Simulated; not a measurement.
# BAs (honeycomb monolayer): G0W0 under other settings

A base run on BAs (honeycomb monolayer), then changed inputs.

Method: G0W0 on PBE, plane waves, PAW.

In doubt: GW ran without a cut-off Coulomb interaction for the vacuum (step 4), so the values of those runs are not to be relied on.

**1. Starting point**

The cell holds 2 atoms: 1 B and 1 As. Cell: a = 3.384 Å, b = 3.384 Å, c = 23.200 Å, α = 90.0°, β = 90.0°, γ = 120.0°. Vacuum lies along c.

The structure was relaxed with PBE. The runs that relaxed it are not among those shown. The default PAW set here is soft_2. Its files were made with PBE. The Coulomb interaction is cut off across the vacuum.

**2. The base run: 6×6×1 mesh, 280 empty bands, screening to 66 eV**

Now the one-shot GW correction: screening in the RPA, then the self-energy of the levels asked for.

File input.yaml:

```yaml
crystal:
  lattice:
    - [3.3844929256, 0.0, 0.0]
    - [-1.6922464628, 2.9310568525, 0.0]
    - [0.0, 0.0, 23.2]
  atoms:
    - { symbol: B, position: [0.3333333333, 0.6666666667, 0.4998895178] }
    - { symbol: As, position: [0.6666666667, 0.3333333333, 0.5001104822] }
  periodic: [true, true, false]
kpoints:
  mp_grid: { grid: [6, 6, 1] }
hamiltonian:
  xc: pbe
scf:
  occupations: { method: fixed }
gw:
  n_empty_bands: 280
  ecut_chi: 66.0
  qp_bands: [v2, c2]
  qp_kpoints: band_edges
  screening: { model: contour_deformation }
```

The run is started by

```
$ dft run input.yaml --threads 3 --pin off --max-ram 92160MiB --backend cuda --events-out ev --progress --plain --runs-dir out --devices 1 --max-vram 13GiB  # rebuilt from the run's record
```

Numbers of over 12 decimals in the logs are rounded to 6 here.

The program printed:

```text
GPUs: using 1 of 1 available (devices: 1).
Engine: dft, x86_64-unknown-linux-gnu
Pseudopotentials: kind: paw
Pseudopotential: B, paw, valence charge 3, recommended cutoff 420 eV (normal), B.paw
Pseudopotential: As, paw, valence charge 15, recommended cutoff 420 eV (normal), As.paw
Functional definition: PBE
  parameter kappa = 0.804
  parameter beta = 0.066725
  exchange = pbe_x(kappa = kappa, mu = beta*pi^2/3)
  correlation = pbe_c(beta = beta)
device memory: the entry about to start is reckoned to put 1.4 GiB on a device that reports 54.4 GiB free (of which the cap on the GPU budget leaves the run 13.0 GiB)
GPU FFT provider: cuFFT
GPU libraries: cuBLAS 13.8.2, cuFFT 12.4.0, cuSOLVER 12.3.4
Crystal: 2 atoms, lattice volume = 230.147 Å³
Basis set: ecut = 420 eV, 4517 PW (Γ)
Bands: 13, of which v1, the nominal top of the filled ones, is band 9 counted from 1 (8 counted from 0)
Symmetry: 6 space group operations
Space group: P3m1 (ITA 156), of the structure as read, at distance tolerance 6.1e-5 Å
k-points: 7 of 36 (time reversal used)
Non-local potential: B, projectors of the file, l = 0: 2, l = 1: 2, l = 2: 1
Non-local potential: As, projectors of the file, l = 0: 2, l = 1: 2, l = 2: 3, l = 3: 1
PAW form: soft (Blöchl's): semilocal exchange-correlation on the pseudo side does not see the compensation charge
PAW one-centre angular grid: B, 110 points (default); XC on 64 Gauss nodes
PAW one-centre angular grid: As, 590 points (default); XC on 64 Gauss nodes
Initial density: superposition of atomic densities (neutral atoms: chi_scale 0, normalization atom), corrected by the library's trained network
Initial wavefunctions: pseudopotential atomic-orbital guess
GPU buffer pool allocated for 92160 grid points (all kernels)
GPU transforms: local potential and band sums: pruned to the plane-wave sphere, on 24×24×160
Functional: x = pbe(κ = 0.804, μ = 0.219515), c = pbe(β = 0.066725)
SCF iter   1: F=—  HF=-5011.327566 eV  |F-HF|=—  |Δ(HF+E_count)|=         —  Δρ=7.70e-4  dr2=1.08e-3  ethr=1.77e-3  ⟨swp⟩=6.0  Hψ=525  notcnv=0  defer=11
preconditioner: auto → none  [insulator: Δε(μ)=0.726 eV  Ē_g=10.944 eV  n_scr=12 (ndim 8)  ℏωp=6.9 eV  f_vac=0.805  ε∞_Penn≈1.4]
SCF iter   2: F=—  HF=-5011.328885 eV  |F-HF|=—  |Δ(HF+E_count)|=   1.32e-3  Δρ=3.24e-4  dr2=1.86e-4  ethr=6.03e-6  ⟨swp⟩=4.0  Hψ=283  notcnv=0  defer=14
SCF iter   3: F=—  HF=-5011.329574 eV  |F-HF|=—  |Δ(HF+E_count)|=   6.89e-4  Δρ=1.38e-4  dr2=4.52e-5  ethr=1.03e-6  ⟨swp⟩=2.7  Hψ=146  notcnv=0  defer=14
SCF iter   4: F=—  HF=-5011.329648 eV  |F-HF|=—  |Δ(HF+E_count)|=   7.39e-5  Δρ=1.83e-5  dr2=2.57e-6  ethr=2.51e-7  ⟨swp⟩=3.4  Hψ=165  notcnv=0  defer=14
[...]
k-point 2: bands = [... 5 lower, -17.2868, -11.4522, -8.1194, -7.1683, -2.0914, -1.6149, 0.6110, 1.6420]
  k-point 6: bands = [... 5 lower, -15.8380, -12.8044, -10.8916, -4.9014, -4.1607, 1.5103, 1.6896, 3.5662]
  ° read free of the cell's end (the report's vacuum.weakly_bound_levels)
--- G₀W₀: contour deformation, 7 samples at zero and on the imaginary axis and 2 off it, 36 q-points, 280 empty bands' worth ---
  eigenvalues of the whole cell's RPA ε∞ on this k-mesh (on a slab, of 1 + 4πα/V) = 1.1102, 10.0191, 10.0191; static W/v taken at q = 0 is 0.343230
  gw.qp_kpoints: band_edges: 5 of 7 stored k-points solved, in 1 pass; an edge of the gap read off the rows below is read off those points alone
    valence top: of the k-points left out ik 5 came nearest to being solved in a further pass, in band 9 (counted from 1, as in the quasiparticle table): it holds the edge there only if its correction is more favourable than any solved in that band by at least 1.186 eV; those differ by 0.044 eV
    conduction bottom: of the k-points left out ik 5 came nearest to being solved in a further pass, in band 10 (counted from 1, as in the quasiparticle table): it holds the edge there only if its correction is more favourable than any solved in that band by at least 1.093 eV; those differ by 0.331 eV
  `?` marks the rows in doubt; gw_qp.tsv's column doubts and the gw_qp event give each row's grounds
    ik  band        ε_KS         Σx   Σc(E_QP)       V_xc       Z   E_QP_lin       E_QP  E_QP is
     0     8     -6.4474   -17.6206     2.0939   -15.3151  0.6101    -6.6664    -6.6589  root
     0     9     -6.4474   -17.6206     2.0939   -15.3151  0.6101    -6.6664    -6.6589  root
     0    10     -1.3039    -4.3020    -3.1666    -7.6166  0.6528    -1.1524    -1.1559  root
     0    11     -1.1153    -7.5901    -4.1191   -12.1515  0.6215    -0.6310    -0.6731  root
     1     8     -8.3931   -14.3899     3.0989   -11.0558  0.5064    -8.6392    -8.6284  root ?
     1     9     -7.1421   -17.4939     2.2991   -14.9641  0.6016    -7.3826    -7.3728  root
     1    10     -1.2674    -8.8634    -4.6454   -13.9878  0.5981    -0.7359    -0.7884  root ?
     1    11     -0.7777    -1.4778    -2.4218    -3.8322  0.6896    -0.8444    -0.8451  root
     2     8     -8.1194   -17.5374     2.6804   -14.6044  0.5861    -8.3839    -8.3720  root ?
     2     9     -7.1683   -13.8334     2.2103   -11.3701  0.5440    -7.4360    -7.4212  root ?
     2    10     -2.0914    -8.6333    -4.3703   -13.4332  0.6112    -1.6225    -1.6618  root
     2    11     -1.6149    -7.1044    -4.5514   -11.8386  0.5240    -1.4253    -1.4321  root ?
     3     8     -8.5024   -17.5825     2.8346   -14.4855  0.5826    -8.7775    -8.7649  root ?
     3     9     -5.9455   -13.5558     1.3575   -11.9514  0.5904    -6.2037    -6.1924  root ?
     3    10     -3.4643    -7.4347    -3.4314   -11.0553  0.6074    -3.2691    -3.2751  root
     3    11     -2.4208    -8.6264    -4.2792   -13.3193  0.6183    -1.9680    -2.0072  root
     6     8    -10.8916   -17.0763     3.7655   -13.0822  0.5054   -11.1335   -11.1202  root ?
     6     9     -4.9014   -13.6808     0.7407   -12.7307  0.6117    -5.1179    -5.1108  root
     6    10     -4.1607    -7.6825    -3.1737   -11.0611  0.6049    -3.9491    -3.9558  root
     6    11      1.5103    -3.2744    -3.8529    -7.1541  0.6900     1.5372     1.5371  root
[key lines of the parts left out:]
SCF converged after 7 iterations
Free energy (F): -5011.329648 eV
Fermi energy:    -4.901418 eV
```

Run time: 15 s. Hardware: 1 × NVIDIA H100 80GB HBM3 (shared by 6 runs) with 3 threads of AMD EPYC 7R13 (Zen 3), shared host; peak memory 1.3 GiB.

Reading the cycles: dr2 is the Hartree energy of the density residual (eV), the measure of convergence; HF is the Harris–Foulkes estimate of the energy, which meets the free energy F at convergence.

This step gave:

```yaml
bands_summed: 289
plane_waves_in_the_screening_matrix: 271
q_points_in_the_mesh: 36
g0w0_gap_on_the_mesh: 1.155 eV
k_of_the_valence_top: 0.3333, 0.3333, 0
k_of_the_conduction_bottom: 0.3333, 0.3333, 0
starting_gap_on_the_mesh: 0.7407 eV
z_at_the_valence_top: 0.6117
z_at_the_conduction_bottom: 0.6049
least_direct_g0w0_gap_on_the_computed_points: 1.155 eV
```

The gap on the mesh goes from 0.74 eV to 1.16 eV, a correction of +0.41 eV. Between the two edge states, bare exchange in place of the xc potential would open the gap by 4.33 eV, and correlation takes back 3.91 eV.

**3. Variant: taller cell**

The cell differs from the one that the last finished run ended in (c 23.200 → 35.200 Å).

File input.yaml:

```yaml
crystal:
  lattice:
    - [3.3844929256, 0.0, 0.0]
    - [-1.6922464628, 2.9310568525, 0.0]
    - [0.0, 0.0, 35.2]
  atoms:
    - { symbol: B, position: [0.3333333333, 0.6666666667, 0.4999271822] }
    - { symbol: As, position: [0.6666666667, 0.3333333333, 0.5000728178] }
  periodic: [true, true, false]
kpoints:
  mp_grid: { grid: [6, 6, 1] }
hamiltonian:
  xc: pbe
scf:
  occupations: { method: fixed }
gw:
  n_empty_bands: 425
  ecut_chi: 66.0
  qp_bands: [v2, c2]
  qp_kpoints: band_edges
  screening: { model: contour_deformation }
```

The program printed:

```text
GPUs: using 1 of 1 available (devices: 1).
[...]
GPU FFT provider: cuFFT
GPU libraries: cuBLAS 13.8.2, cuFFT 12.4.0, cuSOLVER 12.3.4
Crystal: 2 atoms, lattice volume = 349.189 Å³
Basis set: ecut = 420 eV, 6837 PW (Γ)
Bands: 13, of which v1, the nominal top of the filled ones, is band 9 counted from 1 (8 counted from 0)
[... 1 set-up line as in the run before ...]
[...]
k-points: 7 of 36 (time reversal used)
[...]
GPU buffer pool allocated for 138240 grid points (all kernels)
[...]
SCF iter   1: F=—  HF=-5011.327190 eV  |F-HF|=—  |Δ(HF+E_count)|=         —  Δρ=6.22e-4  dr2=1.07e-3  ethr=1.77e-3  ⟨swp⟩=6.4  Hψ=527  notcnv=0  defer=12
[...]
SCF iter   6: F=-5011.329618 eV  HF=-5011.329618 eV  |F-HF|=1.04e-7  |Δ(HF+E_count)|=   4.43e-7  Δρ=2.53e-6  dr2=1.33e-8  ethr=5.56e-10  ⟨swp⟩=14.0  Hψ=610  notcnv=0
SCF 1 converged in 6 iterations: F = -5011.329618 eV  dr2 = 1.33e-8
[...]
NSCF: frozen V_eff on 7 k-points
[...]
G₀W₀ screening: q 1/7
[... further progress lines ...]
SCF converged after 6 iterations
Free energy (F): -5011.329618 eV
[...]
Internal energy: -5011.329618 eV  (E = F + TS)
E sigma→0 (E₀):  -5011.329618 eV
Fermi energy:    -4.901397 eV
[...]
--- Band table (eV; the first three rows and the last of 7) ---
  k-point 0: bands = [... 5 lower, -18.7267, -8.8248, -6.4473, -6.4473, -1.3040 (-1.3040°), -1.1155 (-1.1155°), -0.2819, -0.0925]
  k-point 1: bands = [... 5 lower, -18.3464, -8.4583, -8.3931, -7.1420, -1.2674 (-1.2674°), -0.7780 (-0.7780°), 0.1801, 0.6242]
[...]
0     8     -6.4473   -17.6205     2.0929   -15.3151  0.6101    -6.6674    -6.6598  root
     0     9     -6.4473   -17.6205     2.0929   -15.3151  0.6101    -6.6674    -6.6598  root
     0    10     -1.3040    -4.2920    -3.1632    -7.6019  0.6530    -1.1540    -1.1574  root
     0    11     -1.1155    -7.5976    -4.1212   -12.1606  0.6214    -0.6316    -0.6736  root
     1     8     -8.3931   -14.3899     3.0982   -11.0558  0.5065    -8.6399    -8.6290  root ?
     1     9     -7.1420   -17.4939     2.2983   -14.9641  0.6014    -7.3834    -7.3736  root
     1    10     -1.2674    -8.8633    -4.6463   -13.9877  0.5980    -0.7372    -0.7893  root ?
     1    11     -0.7780    -1.4759    -2.4196    -3.8276  0.6898    -0.8453    -0.8460  root
     2     8     -8.1194   -17.5374     2.6798   -14.6044  0.5860    -8.3846    -8.3726  root ?
     2     9     -7.1683   -13.8334     2.2096   -11.3701  0.5440    -7.4368    -7.4220  root ?
     2    10     -2.0914    -8.6332    -4.3717   -13.4332  0.6112    -1.6237    -1.6631  root
     2    11     -1.6149    -7.1044    -4.5518   -11.8386  0.5246    -1.4258    -1.4325  root ?
     3     8     -8.5024   -17.5825     2.8339   -14.4855  0.5826    -8.7782    -8.7655  root ?
     3     9     -5.9455   -13.5558     1.3565   -11.9514  0.5904    -6.2047    -6.1934  root ?
     3    10     -3.4643    -7.4347    -3.4324   -11.0553  0.6074    -3.2702    -3.2761  root
     3    11     -2.4207    -8.6264    -4.2802   -13.3193  0.6183    -1.9692    -2.0081  root
     6     8    -10.8915   -17.0763     3.7649   -13.0822  0.5053   -11.1341   -11.1207  root ?
     6     9     -4.9014   -13.6808     0.7397   -12.7307  0.6117    -5.1190    -5.1119  root
     6    10     -4.1607    -7.6825    -3.1748   -11.0611  0.6049    -3.9501    -3.9568  root
     6    11      1.5103    -3.2744    -3.8549    -7.1541  0.6888     1.5352     1.5351  root
```

Run time: 27 s. Hardware: 1 × NVIDIA H100 80GB HBM3 (shared by 6 runs) with 3 threads; peak memory 1.8 GiB.

The G0W0 gap on the mesh is 1.155 eV.

Against the base:

```tsv
setting	base	variant
empty bands	280	425
cell height (Å)	23.2	35.2
```

```tsv
quantity	variant	base
starting gap on the mesh	0.741	0.741
G0W0 gap on the mesh	1.155	1.155
least direct G0W0 gap on the computed points	1.155	1.155
Z at the valence top	0.612	0.612
Z at the conduction bottom	0.605	0.605
```

**4. Variant: repeated sheets, Coulomb interaction not cut**

The cell differs from the one that the last finished run ended in (c 35.200 → 8.000 Å).

File input.yaml:

```yaml
crystal:
  lattice:
    - [3.3844929256, 0.0, 0.0]
    - [-1.6922464628, 2.9310568525, 0.0]
    - [0.0, 0.0, 8.0]
  atoms:
    - { symbol: B, position: [0.3333333333, 0.6666666667, 0.4996796017] }
    - { symbol: As, position: [0.6666666667, 0.3333333333, 0.5003203983] }
  periodic: [true, true, true]
kpoints:
  mp_grid: { grid: [6, 6, 1] }
hamiltonian:
  xc: pbe
scf:
  occupations: { method: fixed }
gw:
  n_empty_bands: 96
  ecut_chi: 66.0
  qp_bands: [v2, c2]
  qp_kpoints: band_edges
  screening: { model: contour_deformation }
```

The program printed:

```text
GPUs: using 1 of 1 available (devices: 1).
[...]
GPU FFT provider: cuFFT
GPU libraries: cuBLAS 13.8.2, cuFFT 12.4.0, cuSOLVER 12.3.4
Crystal: 2 atoms, lattice volume = 79.361 Å³
Basis set: ecut = 420 eV, 1587 PW (Γ)
Bands: 13, of which v1, the nominal top of the filled ones, is band 9 counted from 1 (8 counted from 0)
[... 1 set-up line as in the run before ...]
[...]
k-points: 7 of 36 (time reversal used)
[...]
GPU buffer pool allocated for 31104 grid points (all kernels)
[...]
SCF iter   1: F=—  HF=-5011.320130 eV  |F-HF|=—  |Δ(HF+E_count)|=         —  Δρ=1.35e-3  dr2=1.50e-3  ethr=1.77e-3  ⟨swp⟩=5.0  Hψ=466  notcnv=0  defer=13
[...]
SCF iter   6: F=-5011.323851 eV  HF=-5011.323851 eV  |F-HF|=3.49e-8  |Δ(HF+E_count)|=   3.12e-7  Δρ=4.27e-6  dr2=9.63e-9  ethr=5.56e-10  ⟨swp⟩=5.4  Hψ=437  notcnv=0
SCF 1 converged in 6 iterations: F = -5011.323851 eV  dr2 = 9.63e-9
[...]
G₀W₀ screening: q 1/7
[... further progress lines ...]
[...]
SCF converged after 6 iterations
Free energy (F): -5011.323851 eV
[...]
Internal energy: -5011.323851 eV  (E = F + TS)
E sigma→0 (E₀):  -5011.323851 eV
Fermi energy:    0.508706 eV
[...]
--- Band table (eV; the first three rows and the last of 7) ---
  k-point 0: bands = [... 5 lower, -13.3159, -3.4133, -1.0359, -1.0359, 3.8075, 4.2514, 5.3181, 5.3181]
  k-point 1: bands = [... 5 lower, -12.9355, -3.0471, -2.9817, -1.7307, 4.1318, 4.3057, 6.4868, 6.7466]
  k-point 2: bands = [... 5 lower, -11.8758, -6.0412, -2.7082, -1.7572, 3.3187, 3.7976, 5.6918, 8.8340]
  k-point 6: bands = [... 5 lower, -10.4268, -7.3935, -5.4808, 0.5087, 1.2495, 6.9653, 7.0813, 8.8645]
[...]
0     8     -1.0359   -17.5296     2.0522   -15.3151  0.6475    -1.2012    -1.1982  root
     0     9     -1.0359   -17.5296     2.0522   -15.3151  0.6475    -1.2012    -1.1982  root
     0    10      3.8075    -1.4949    -2.6274    -3.9277  0.7274     3.6161     3.6129  root
     0    11      4.2514   -10.3063    -4.8330   -15.7381  0.6265     4.9200     4.8502  root
     1     8     -2.9817   -14.5245     3.2438   -11.0707  0.5458    -3.1970    -3.1917  root ?
     1     9     -1.7307   -17.4176     2.2703   -14.9639  0.6338    -1.9188    -1.9141  root
     1    10      4.1318    -8.2748    -4.3587   -13.0791  0.6364     4.6045     4.5773  root
     1    11      4.3057    -1.9415    -2.7648    -4.5838  0.7192     4.1846     4.1833  root
     2     8     -2.7082   -17.4822     2.6687   -14.6042  0.6226    -2.9237    -2.9174  root
     2     9     -1.7572   -13.9117     2.2975   -11.3831  0.5797    -1.9959    -1.9883  root ?
[...]
2    11      3.7976    -7.1329    -4.5412   -11.8639  0.5780     3.9934     3.9873  root ?
[...]
3    11      2.9893    -8.7114    -4.1794   -13.3178  0.6545     3.4476     3.4163  root
     6     8     -5.4808   -17.0941     3.8155   -13.0816  0.5554    -5.6836    -5.6777  root ?
     6     9      0.5087   -13.5293     0.6226   -12.7384  0.6504     0.3374     0.3405  root
     6    10      1.2495    -7.8872    -2.9909   -11.0681  0.6428     1.4434     1.4395  root
     6    11      6.9653    -3.3760    -3.9516    -7.3277  0.6876     6.9654     6.9655  root
```

Run time: 7.1 s. Hardware: 1 × NVIDIA H100 80GB HBM3 (shared by 6 runs) with 3 threads; peak memory 1.1 GiB; 9.7 s of CPU time.

Against the base:

```tsv
setting	base	variant
empty bands	280	96
cell height (Å)	23.2	8.0
Coulomb cut-off	across the vacuum	none
```

```tsv
quantity	variant	base
starting gap on the mesh	0.741	0.741
G0W0 gap on the mesh	1.099	1.155
least direct G0W0 gap on the computed points	1.099	1.155
Z at the valence top	0.650	0.612
Z at the conduction bottom	0.643	0.605
```

**5. Outcome**

| Item | Value |
| --- | --- |
| base | 1.16 eV, 15 s |
| taller cell | 1.16 eV, 27 s |
| repeated sheets, Coulomb interaction not cut | 1.10 eV, 7.1 s |

Taller cell: the gap moves by +0.0001 eV. The variant differs from the base in empty bands and cell height together, so the change can't be laid to one of them. Repeated sheets, Coulomb interaction not cut: the gap moves by −0.06 eV and the time by a factor of 0.48; such settings are too crude to quote. The variant differs from the base in empty bands, cell height and Coulomb cut-off together, so the change can't be laid to one of them. All runs here use a coarse mesh and modest cutoffs; they test settings and are not final values. The mesh in the plane is coarse for a sheet; gap and any exciton binding can still move on denser ones. The many-body steps are scalar-relativistic: spin-orbit coupling is not in them.

[Paths, hosts, dates, memory and timing lines, banners, echoed tables and standing remarks are left out of the program output.]

[Logs are printed without paths, hosts, clocks, repeated set-up lines and the standing remarks that a program may print on its own settings, such as how far it seeks lower states.]

[Runs of the session that timed out or met a known fault of the program may be left out.]

[Cells called generated may have been cut or substituted from an entry of the Crystallography Open Database or the Materials Project.]

[Hosts, paths, dates, database ids (printed as entryN), source tags and the programs' standing remarks are cut or masked in the printed files.]
